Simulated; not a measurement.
# Offsets and T(E) for GaAs/AlAs, part 2 of 4

Wanted: offsets, T(E) and decay with thickness for GaAs/AlAs. The lead is GaAs zinc blende(111) and the layer set into it AlAs zinc blende(111), on a common net of side 4.059 Å (-0.2 % and +0.2 % against typed lattice constants near PBE's). Layer spacings come from each crystal relaxed along the normal on that net, and the joins take bond lengths estimated from both crystals. The first steps treat the bulk crystals alone. LDA has lattice constants of its own, so the true strain differs. A measured valence offset exists (0.57 eV, GaAs higher) and is compared at the end.

LDA DFT, plane waves, PAW files (the session's first sound run).

So far. Step 3 (The bulk crystal and its band edges, strain -0.0017 …): The searched edges give 0.121 eV, under the 0.179 eV of the mesh, which misses an edge.

### 4. Relaxing along the normal, strain 0.0018, crystal AlAs zinc blende(111)

System of this step: AlAs. The structure is trigonal, space group R3m (No. 160). Conventional cell: a = 4.059 Å, b = 4.059 Å, c = 9.912 Å, α = 90.00°, β = 90.00°, γ = 120.00°. Nearest to Al lie 4 As at 2.48 Å. Nearest to As lie 4 Al at 2.48 Å. Farther neighbours are not listed.

The crystal is held to the common net and relaxed along the normal.

Contents of input.yaml:

```yaml
crystal:
  lattice:
    - [4.059, 0.0, 0.0]
    - [-2.0295, 3.515197114, 0.0]
    - [0.0, 0.0, 9.9121717104]
  atoms:
    - { symbol: Al, position: [0.0, 0.0, 0.0] }
    - { symbol: As, position: [0.0, 0.0, 0.25] }
    - { symbol: Al, position: [0.3333333333, 0.6666666667, 0.3333333333] }
    - { symbol: As, position: [0.3333333333, 0.6666666667, 0.5833333333] }
    - { symbol: Al, position: [0.6666666667, 0.3333333333, 0.6666666667] }
    - { symbol: As, position: [0.6666666667, 0.3333333333, 0.9166666667] }
kpoints:
  mp_grid: { grid: [6, 6, 4] }
scf:
  occupations: { method: fixed }
  max_iter: 120
hamiltonian:
  xc: lda
output: {}
relax:
  f_tol: 0.01
  max_steps: 40
  cell: { fix: [a, b, angles] }
```

Launch:

```
> dft run input.yaml --threads 4 --pin off --max-ram 16384MiB --backend cpu --events-out ev --progress --plain --runs-dir out
```

Numbers of over 12 decimals in the logs are rounded to 6 here.

Output:

```text
[...]
Crystal: 6 atoms, lattice volume = 141.429 Å³
Basis set: ecut = 420 eV, 2793 PW (Γ)
Bands: 33, of which v1, the nominal top of the filled ones, is band 27 counted from 1 (26 counted from 0)
Symmetry: 18 space group operations
[...]
k-points: 24 of 144 (time reversal used)
[...]
SCF iter   1: F=—  HF=-15862.365738 eV  |F-HF|=—  |Δ(HF+E_count)|=         —  Δρ=3.98e-3  dr2=1.30e-2  ethr=1.77e-3  ⟨swp⟩=4.8  Hψ=2876  notcnv=0  defer=70
[...]
SCF iter   7: F=-15862.362164 eV  HF=-15862.362164 eV  |F-HF|=4.57e-10  |Δ(HF+E_count)|=   2.38e-8  Δρ=1.36e-6  dr2=3.07e-9  ethr=9.46e-11  ⟨swp⟩=3.8  Hψ=2202  notcnv=0
SCF 1 converged in 7 iterations: F = -15862.362164 eV  dr2 = 3.07e-9
[...]
relax step   1: F+E_penalty+E_count = -15862.36216421 eV  Δ(F+E_penalty+E_count) = +0.000e0 eV  max|allowed force component| = 2.427e-2 eV/Å  Δτ_max = 0.0000 Å  P = -3.726 GPa  Ω = 141.429 Å³  fix = [a, b, alpha, beta, gamma]  reactions: a -3.823, b -3.823 GPa  (7 SCF iters, dr2 threshold 1.00e-7 eV, accepted)
Crystal: 6 atoms, lattice volume = 137.098 Å³
Basis set: ecut = 420 eV, 2673 PW (Γ)
[...]
SCF iter   6: F=-15862.405194 eV  HF=-15862.405194 eV  |F-HF|=2.25e-8  |Δ(HF+E_count)|=   3.66e-7  Δρ=5.44e-6  dr2=4.62e-8  ethr=1.11e-9  ⟨swp⟩=4.2  Hψ=2430  notcnv=0
SCF 2 converged in 6 iterations: F = -15862.405194 eV  dr2 = 4.62e-8
relax step   2: F+E_penalty+E_count = -15862.40519397 eV  Δ(F+E_penalty+E_count) = -4.303e-2 eV  max|allowed force component| = 6.191e-2 eV/Å  Δτ_max = 0.0207 Å  P = -1.770 GPa  Ω = 137.098 Å³  energy of the carried Pulay correction = +8.481e-4 eV  fix = [a, b, alpha, beta, gamma]  reactions: a -2.790, b -2.790 GPa  (6 SCF iters, dr2 threshold 6.00e-7 eV, accepted)
Crystal: 6 atoms, lattice volume = 137.618 Å³
Basis set: ecut = 420 eV, 2685 PW (Γ)
[...]
SCF iter   5: F=-15862.406495 eV  HF=-15862.406495 eV  |F-HF|=1.32e-9  |Δ(HF+E_count)|=   6.49e-8  Δρ=3.23e-6  dr2=2.72e-8  ethr=4.44e-10  ⟨swp⟩=4.0  Hψ=2420  notcnv=0
SCF 3 converged in 5 iterations: F = -15862.406495 eV  dr2 = 2.72e-8
relax step   3: F+E_penalty+E_count = -15862.40649470 eV  Δ(F+E_penalty+E_count) = -1.301e-3 eV  max|allowed force component| = 1.781e-2 eV/Å  Δτ_max = 0.0047 Å  P = -2.010 GPa  Ω = 137.618 Å³  energy of the carried Pulay correction = +7.448e-4 eV  fix = [a, b, alpha, beta, gamma]  reactions: a -2.979, b -2.979 GPa  (5 SCF iters, dr2 threshold 2.40e-7 eV, accepted)
[...]
relax step   4: F+E_penalty+E_count = -15862.40654800 eV  Δ(F+E_penalty+E_count) = -5.331e-5 eV  max|allowed force component| = 5.729e-4 eV/Å  Δτ_max = 0.0010 Å  P = -2.004 GPa  Ω = 137.617 Å³  energy of the carried Pulay correction = +7.451e-4 eV  fix = [a, b, alpha, beta, gamma]  reactions: a -3.004, b -3.004 GPa  (3 SCF iters, dr2 threshold 1.98e-8 eV, accepted)
[...]
SCF iter   5: F=-15862.405951 eV  HF=-15862.405951 eV  |F-HF|=0.00e0  |Δ(HF+E_count)|=  2.00e-11  Δρ=7.41e-8  dr2=9.67e-12  ethr=1.00e-12  ⟨swp⟩=4.0  Hψ=2554  notcnv=0
SCF 5 converged in 5 iterations: F = -15862.405951 eV  dr2 = 9.67e-12
relax step   5: F+E_penalty+E_count = -15862.40595066 eV  Δ(F+E_penalty+E_count) = +5.973e-4 eV  max|allowed force component| = 5.462e-4 eV/Å  Δτ_max = 0.0000 Å  P = -2.010 GPa  Ω = 137.617 Å³  fix = [a, b, alpha, beta, gamma]  reactions: a -3.008, b -3.008 GPa  stress off target by 1.61e-2 GPa on what of the cell is left free  SCF on the basis re-selected at this cell (its energy is not comparable with the rows above)  (5 SCF iters)
[...]
SCF converged after 5 iterations
Free energy (F): -15862.405951 eV
[...]
Internal energy: -15862.405951 eV  (E = F + TS)
E sigma→0 (E₀):  -15862.405951 eV
Fermi energy:    6.155462 eV
[...]
--- Forces (eV/Å), atoms counted from 1 ---
  atom   1  Al     0.00000000     0.00000000     0.00054812
  atom   2  As     0.00000000    -0.00000000    -0.00054418
  atom   3  Al     0.00000000     0.00000000     0.00054812
  atom   4  As     0.00000000    -0.00000000    -0.00054418
  atom   5  Al     0.00000000     0.00000000     0.00054812
  atom   6  As    -0.00000000    -0.00000000    -0.00054418
  max |Σ_I F_I| component: 1.18e-5 eV/Å
--- Stress (GPa, compression-positive) ---
       -3.007614      -0.000000      -0.000000
        0.000000      -3.007614       0.000000
        0.000000       0.000000      -0.016127
  P = ⅓ Tr σ = -2.0105 GPa (-20.105 kbar)
--- Relaxed structure (4 steps of the walk, 4 accepted, 1 SCFs on fresh bases) ---
[...]
cell:  # Å, volume = 137.6166 Å³
    - [4.059000, 0, 0]
    - [-2.029500, 3.515197, 0]
    - [0, 0, 9.644995]
  atoms:
    - { symbol: Al, position: [-2.740250057636393e-19, 0, -0.00151608] }
    - { symbol: As, position: [2.740250057636391e-19, 0, 0.251516] }
    - { symbol: Al, position: [0.333333, 0.666667, 0.331817] }
    - { symbol: As, position: [0.333333, 0.666667, 0.584849] }
    - { symbol: Al, position: [0.666667, 0.333333, 0.665151] }
    - { symbol: As, position: [0.666667, 0.333333, 0.918183] }
```

The job ended after 9.5 s (4 threads of Arm Neoverse V1, shared host; peak memory 0.42 GiB).

The steps of the relaxation:

| step | energy less that of the first step (eV) | largest force component (eV/Å) | pressure (GPa) | volume (Å³) |
| --- | --- | --- | --- | --- |
| 1 | 0.0000 | 0.0243 | -3.73 | 141.43 |
| 2 | -0.0430 | 0.0619 | -1.77 | 137.10 |
| 3 | -0.0443 | 0.0178 | -2.01 | 137.62 |
| 4 | -0.0444 | 0.0006 | -2.00 | 137.62 |
| 5* | -0.0438 | 0.0005 | -2.01 | 137.62 |

Relaxation steps marked * repeat the geometry before them on a plane-wave basis chosen anew for their cell, so energy and pressure can jump there.

The run keeps the 18 symmetry operations that it works with, so distortions that break them were not tested.

| conventional cell, symmetrised | before | after | change |
| --- | --- | --- | --- |
| a (Å) | 4.059 | 4.059 | +0.0 % |
| b (Å) | 4.059 | 4.059 | +0.0 % |
| c (Å) | 9.912 | 9.645 | -2.7 % |
| volume (Å³/atom) | 23.57 | 22.94 | -2.7 % |

The atoms that moved most (Å, as changes of fractional coordinates times the final cell):

```csv
atom,dx,dy,dz,length
As6,0.000,0.000,0.015,0.015
Al5,0.000,0.000,-0.015,0.015
Al3,0.000,0.000,-0.015,0.015
As2,0.000,0.000,0.015,0.015
As4,0.000,0.000,0.015,0.015
Al1,0.000,0.000,-0.015,0.015
```

The relaxed structure:

```xyz
6
Lattice="4.0590 0.0000 0.0000 -2.0295 3.5152 0.0000 0.0000 0.0000 9.6450" Properties=species:S:1:pos:R:3 pbc="T T T"
Al    0.0000    0.0000   -0.0146
As    0.0000    0.0000    2.4259
Al    0.0000    2.3435    3.2004
As    0.0000    2.3435    5.6409
Al    2.0295    1.1717    6.4154
As    2.0295    1.1717    8.8559
```

This step gave:

- free energy: -15862.4060 eV
- Fermi energy: 6.155 eV
- pressure: -2.010 GPa

The relaxation ends with a largest force component of 5.5e-4 eV/Å.

### 5. The bulk crystal and its band edges, strain 0.0018, crystal AlAs zinc blende(111)

The band edges of the next crystal.

Contents of input.yaml:

```yaml
crystal:
  lattice:
    - [4.059, 0.0, 0.0]
    - [-2.0295, 3.515197114, 0.0]
    - [0.0, 0.0, 9.6449951799]
  atoms:
    - { symbol: Al, position: [0.0, 0.0, -0.0015160777] }
    - { symbol: As, position: [0.0, 0.0, 0.2515160777] }
    - { symbol: Al, position: [0.3333333333, 0.6666666667, 0.3318172556] }
    - { symbol: As, position: [0.3333333333, 0.6666666667, 0.584849411] }
    - { symbol: Al, position: [0.6666666667, 0.3333333333, 0.665150589] }
    - { symbol: As, position: [0.6666666667, 0.3333333333, 0.9181827444] }
kpoints:
  mp_grid: { grid: [8, 8, 4] }
  band_path: { path: [VBM, CBM], npoints: 24 }
scf:
  occupations: { method: fixed }
  max_iter: 120
hamiltonian:
  xc: lda
output:
  eigenvalues: true
checkpoint:
  write: AlAs.run
  compress: false
  write_wavefunctions: false
```

Output:

```text
[...]
Crystal: 6 atoms, lattice volume = 137.617 Å³
Basis set: ecut = 420 eV, 2685 PW (Γ)
Bands: 33, of which v1, the nominal top of the filled ones, is band 27 counted from 1 (26 counted from 0)
Symmetry: 18 space group operations
[...]
k-points: 35 of 256 (time reversal used)
[...]
SCF iter   1: F=—  HF=-15862.424559 eV  |F-HF|=—  |Δ(HF+E_count)|=         —  Δρ=4.02e-3  dr2=1.24e-2  ethr=1.77e-3  ⟨swp⟩=4.9  Hψ=4200  notcnv=0  defer=106
[...]
SCF iter   6: F=-15862.420973 eV  HF=-15862.420973 eV  |F-HF|=7.43e-9  |Δ(HF+E_count)|=   1.33e-6  Δρ=5.80e-6  dr2=7.22e-8  ethr=1.85e-10  ⟨swp⟩=7.5  Hψ=4956  notcnv=0
SCF 1 converged in 6 iterations: F = -15862.420973 eV  dr2 = 7.22e-8
[...]
SCF converged after 6 iterations
Free energy (F): -15862.420973 eV
[...]
Internal energy: -15862.420973 eV  (E = F + TS)
E sigma→0 (E₀):  -15862.420973 eV
Fermi energy:    6.153334 eV
[...]
--- Band table (eV; the first three rows and the last of 35) ---
  k-point 0: bands = [... 23 lower, 5.2158, 5.9212, 5.9212, 6.1533, 7.7238, 7.9660, 7.9660, 10.1355, ... 2 higher]
  k-point 1: bands = [... 23 lower, 5.4094, 5.4094, 5.8384, 5.8384, 7.7822, 8.2307, 8.2355, 10.2818, ... 2 higher]
  k-point 2: bands = [... 23 lower, 5.6383, 5.6383, 5.6383, 5.6383, 7.7186, 8.4564, 8.4564, 10.4898, ... 2 higher]
  k-point 34: bands = [... 23 lower, 3.3581, 3.8142, 3.8142, 4.5374, 9.7314, 9.8411, 9.8411, 10.3327, ... 2 higher]
```

Run time: 15 s. Hardware: 4 threads; peak memory 0.43 GiB.

Numbers from this step:

```yaml
free_energy: -15862.4210 eV
fermi_energy: 6.153 eV
gap_on_the_k_mesh: 1.188 eV
gap_on_path: 1.188 eV, by band count; negative where bands overlap
edge_places_on_path: 0, 0.8937 1/A along the path
```

The electronic bands at the labelled points (eV, zero at the Fermi level (highest filled level under fixed occupations); v1 is the highest filled band, c1 the lowest empty one):

```csv
point,v4,v3,v2,v1,c1,c2,c3,c4
VBM,-0.94,-0.23,-0.23,0.00,1.57,1.81,1.81,3.98
halfway,-1.90,-1.11,-0.93,-0.70,2.16,2.88,3.03,3.93
CBM,-2.20,-2.18,-1.45,-1.45,1.19,2.08,2.69,2.69
```

The searched edges give 1.19 eV, as on the mesh.

### 6. T(E) of the stack, stack GaAs 12 / AlAs 2, barrier thickness 3.2 Å

This step: LDA DFT, plane waves, PAW files; ballistic transmission by layer matching, the first crystal as both leads.

System of this step: GaAs (12) / AlAs (2). The cell holds 14 atoms: 7 As, 6 Ga and 1 Al. Cell: a = 4.059 Å, b = 4.059 Å, c = 22.514 Å, α = 95.2°, β = 84.8°, γ = 120.0°. Regions: 0: GaAs, 12 atoms (6 As and 6 Ga); 1: AlAs, 2 atoms (1 As and 1 Al). The structure's axis is c.

The layer is set into the first crystal, whose middle serves as both leads. T(E) is solved over a window about the lead's gap, at the wavevectors (0, 0) and (-0.0286, 0.013).

Contents of input.yaml:

```yaml
crystal:
  lattice:
    - [4.059, 0.0, 0.0]
    - [-2.0295, 3.515197114, 0.0]
    - [2.0295, -1.1717323713, 22.3917629345]
  atoms:
    - { symbol: As, position: [0.0, 0.0, 0.0] }
    - { symbol: Ga, position: [0.321927404, 0.678072596, 0.0342177879] }
    - { symbol: As, position: [0.2857544173, 0.7142455827, 0.142736748] }
    - { symbol: Ga, position: [0.6076818214, 0.3923181786, 0.1769545359] }
    - { symbol: As, position: [0.5715088347, 0.4284911653, 0.285473496] }
    - { symbol: Ga, position: [-0.1065637613, 0.1065637613, 0.319691284] }
    - { symbol: As, position: [-0.142736748, 0.142736748, 0.428210244] }
    - { symbol: Ga, position: [0.179190656, 0.820809344, 0.462428032] }
    - { symbol: As, position: [0.1430176693, 0.8569823307, 0.570946992] }
    - { symbol: Ga, position: [0.4649450733, 0.5350549267, 0.60516478] }
    - { symbol: As, position: [0.4287720866, 0.5712279134, 0.7136837401] }
    - { symbol: Ga, position: [-0.2493005093, 0.2493005093, 0.747901528] }
    - { symbol: As, position: [-0.2856265515, 0.2856265515, 0.8568796545] }
    - { symbol: Al, position: [0.0361771779, 0.9638228221, 0.8914684663] }
kpoints:
  mp_grid: { grid: [8, 8, 1] }
scf:
  occupations: { method: fermi_dirac, width: 0.02585 }
  max_iter: 120
hamiltonian:
  xc: lda
output:
  eigenvalues: true
  transmission:
    leads: [[5, 7]]
    kpoints: [[0.0, 0.0], [-0.0286, 0.013]]
    e_range: [-1.56, 2.04]
    de: 0.04
  write_potential: true
  write_density: true
  volumetric_format: npy
```

Output:

```text
Warning: crystal.symmetry: narrowed to the stabiliser of the k-point mesh — unitary ops 6 → 2; excluded 4 operations that carry a point of the 8×8×1 mesh (shift [0, 0, 0]) off the mesh (the run samples exactly the mesh kpoints.mp_grid names, as under crystal.symmetry.detect: false, and its converged state has the mesh's symmetry, not the crystal's; ε∞, the Born charges and the force constants of a linear response (`dielectric:` by the response, `phonons.method: dfpt`) are averaged over those of the crystal's operations that the state keeps within a tolerance, where `mesh_tensors`, `unaveraged_element` or `gamma_mean_max_change_ev_ang2` stands beside them; [rest of the remark cut]
[...]
Crystal: 14 atoms, lattice volume = 319.490 Å³
Basis set: ecut = 420 eV, 6243 PW (Γ)
Bands: 112, of which v1, the nominal top of the filled ones, is band 93 counted from 1 (92 counted from 0)
Symmetry: 2 space group operations
k-points: 21 of 64 (time reversal used)
[...]
SCF iter   1: F=—  HF=-56175.091084 eV  |F-HF|=—  |Δ(HF+E_count)|=         —  Δρ=4.99e-3  dr2=5.73e-2  ethr=1.77e-3  ⟨swp⟩=6.1  Hψ=8492  notcnv=0  defer=14
[...]
SCF iter   8: F=-56175.066735 eV  HF=-56175.066735 eV  |F-HF|=5.30e-8  |Δ(HF+E_count)|=   2.95e-8  Δρ=3.96e-6  dr2=8.18e-8  ethr=5.38e-11  ⟨swp⟩=7.2  Hψ=9025  notcnv=0
SCF 1 converged in 8 iterations: F = -56175.066735 eV  dr2 = 8.18e-8
[...]
transmission: 12 of 56 steps passed
transmission: 20 of 56 steps passed
[...]
transmission: 56 of 56 steps passed
SCF converged after 8 iterations
Free energy (F): -56175.066735 eV
[...]
Internal energy: -56175.066504 eV  (E = F + TS)
E sigma→0 (E₀):  -56175.066619 eV
Entropy (-TS):   -0.000231 eV (-0.017 meV/atom)
Fermi energy:    7.723509 eV
[...]
--- Band table (eV; the first three rows and the last of 21) ---
  k-point 0: bands = [... 89 lower, 7.1510, 7.4284, 7.4284, 7.6356, 7.8114, 8.0886, 8.2136, 8.4380, ... 15 higher]
  k-point 1: bands = [... 89 lower, 6.7436, 7.1007, 7.2231, 7.4048, 9.0945, 9.1742, 9.2588, 9.4263, ... 15 higher]
  k-point 2: bands = [... 89 lower, 6.4124, 6.5696, 6.7650, 6.8765, 9.2155, 9.4036, 9.4387, 9.5749, ... 15 higher]
  k-point 20: bands = [... 89 lower, 6.0209, 6.0887, 6.2725, 6.3014, 8.7472, 8.9685, 9.0147, 9.0481, ... 15 higher]
--- Transmission ---
  basis      : 121 plane waves across, 28 finite elements along
  points     : 2, as listed
  energies   : 91 from -1.560000 to 2.040000 eV about the Fermi level, 0.040000 eV apart; the leads are filled to 0.000000 eV, and channels, transmission and decay are at -0.000000 eV
  crystal 0  : As1Ga1, at the sites [5, 7], period 3.1961 Å, over 20.77 Å; its Hamiltonian steps by up to 8.4 meV
    offset         : up to 0.0000 Å between an atom of the period and one for which it stands
    channels       : 0.000000e0 a spin
    conductance    : none, the energies end too early or step too widely for 300 K: set another output.transmission.e_range or a lower de, or, where they end at an eighth of basis.ecutwfc, a higher one
    slowest decay  : 0.0124 /Å at (0.0000, 0.0000)
  junction   : crystal 0 to crystal 0, 11.95 to 31.15 Å
    transmission   : 0.000000e0 a spin
[...]
```

It took 34 s on 4 threads; peak memory 1.3 GiB.

This step gave:

- free energy: -56175.0667 eV
- Fermi energy: 7.724 eV
- potential step in the lower lead: 8.4 meV
- slowest decay in the lead, at its filling level: 0.0124 Å⁻¹

One spin. Table of transmission, mean over the listed wavevectors by energy, zero at the Fermi level:

```csv
energy (eV),"transmission, mean over the listed wavevectors"
-1.56,0.941
-1.44,2.02
-1.32,2.57
-1.20,2.63
-1.08,2.60
-0.92,2.55
-0.80,2.48
-0.68,2.38
-0.56,2.16
-0.44,1.71
-0.32,1.38
-0.20,0.959
-0.08,0.453
0.00,0
0.04,0
0.16,0.470
0.32,0.941
0.44,0.991
0.56,1.05
0.68,1.08
0.76,1.08
0.80,1.08
0.92,1.06
1.04,1.00
1.16,0.379
1.28,0
1.40,0
1.56,0
1.68,0
1.80,0
1.92,0
2.04,0
```

Lower lead, k parallel (0, 0); values up to 1.5 1/Å, a degenerate pair printed once or twice; energies at which all values exceed this have no row. Table of Im kz of the slowest decaying states by energy, zero at the Fermi level:

```
energy (eV)  decay 1 (Å⁻¹)  decay 2 (Å⁻¹)  decay 3 (Å⁻¹)  decay 4 (Å⁻¹)
     -1.400          0.852           1.12           1.29              -
     -1.200          0.797           1.10           1.10           1.28
     -1.000          0.740           1.09           1.27              -
     -0.800          0.679           1.07           1.07           1.26
     -0.600          0.614           1.06           1.06           1.25
     -0.400          0.543           1.04           1.23              -
     -0.200          0.101          0.101          0.461           1.02
      0.000         0.0124          0.209          0.362           1.01
      0.200          0.221          0.265          0.988           1.19
      0.400          0.301          0.969           1.18              -
      0.600          0.325          0.950          0.950           1.16
      0.800          0.342          0.929           1.15              -
      1.000          0.353          0.908           1.13              -
      1.200         0.0890          0.358          0.886           1.11
      1.400          0.149          0.359          0.863          0.863
      1.600          0.181          0.357          0.840          0.840
      1.800          0.201          0.351          0.815           1.06
      2.000          0.213          0.341          0.789          0.789
```

Lower lead, k parallel (0, 0). Re kz of states that move upwards against energy, zero at the Fermi level:

| energy (eV) | channel 1 (Å⁻¹) | channel 2 (Å⁻¹) | channel 3 (Å⁻¹) |
| --- | --- | --- | --- |
| -1.400 | -0.807 | -0.807 | -0.173 |
| -1.200 | -0.625 | -0.625 | -0.150 |
| -1.000 | -0.502 | -0.502 | -0.126 |
| -0.800 | -0.396 | -0.396 | -0.102 |
| -0.600 | -0.294 | -0.294 | -0.0775 |
| -0.400 | -0.180 | -0.180 | -0.0520 |
| -0.200 | -0.0247 | - | - |
| 0.000 | - | - | - |
| 0.200 | 0.0250 | - | - |
| 0.400 | -0.795 | 0.0574 | - |
| 0.600 | -0.632 | 0.0923 | - |
| 0.800 | -0.515 | 0.134 | - |
| 1.000 | -0.401 | 0.192 | - |
| 1.200 | - | - | - |

Lower lead, k parallel (-0.0286, 0.013); values up to 1.5 1/Å, a degenerate pair printed once or twice; energies at which all values exceed this have no row. The Im kz of the slowest decaying states by energy, zero at the Fermi level:

```csv
energy (eV),decay 1 (Å⁻¹),decay 2 (Å⁻¹),decay 3 (Å⁻¹),decay 4 (Å⁻¹)
-1.400,0.875,1.12,1.12,1.29
-1.200,0.821,1.11,1.11,1.28
-1.000,0.765,1.09,1.09,1.27
-0.800,0.706,1.08,1.08,1.26
-0.600,0.643,1.06,1.06,1.25
-0.400,0.0635,0.574,1.04,1.04
-0.200,0.122,0.128,0.497,1.03
0.000,0.0162,0.214,0.216,0.406
0.200,0.0238,0.266,0.266,0.286
0.400,0.300,0.301,0.969,0.971
0.600,0.324,0.324,0.950,0.951
0.800,0.339,0.340,0.929,0.930
1.000,0.350,0.351,0.908,0.909
1.200,0.0539,0.0549,0.355,0.356
1.400,0.136,0.137,0.356,0.357
1.600,0.174,0.174,0.354,0.355
1.800,0.196,0.196,0.348,0.349
2.000,0.210,0.210,0.339,0.340
```

Lower lead, k parallel (-0.0286, 0.013). The Re kz of states that move upwards by energy, zero at the Fermi level:

```
energy (eV)  channel 1 (Å⁻¹)  channel 2 (Å⁻¹)  channel 3 (Å⁻¹)
     -1.400           -0.810           -0.701           -0.166
     -1.200           -0.645           -0.550           -0.141
     -1.000           -0.527           -0.437           -0.115
     -0.800           -0.424           -0.337          -0.0853
     -0.600           -0.323           -0.241          -0.0443
     -0.400           -0.208           -0.137                -
     -0.200          -0.0646                -                -
      0.000                -                -                -
      0.200                -                -                -
      0.400           -0.935           0.0380                -
      0.600           -0.684           0.0773                -
      0.800           -0.555            0.119                -
      1.000           -0.442            0.172                -
      1.200                -                -                -
```

At the listed wavevectors the lead's channels close after -0.04 eV and open again at +0.12 eV (grid energies). At +0.32 eV, 0.2 eV over the upper of these grid energies, the mean transmission is 0.94, and at -0.24 eV it is 0.97. In the worse lead the potential repeats within 8.4 meV, which the program lets pass.

(Continued in part 3 of 4.)

[Logs are printed without paths, hosts, clocks, repeated set-up lines and the standing remarks that a program may print on its own settings, such as how far it seeks lower states.]

[Hosts, paths, dates, database ids (printed as entryN), source tags and the programs' standing remarks are cut or masked in the printed files.]
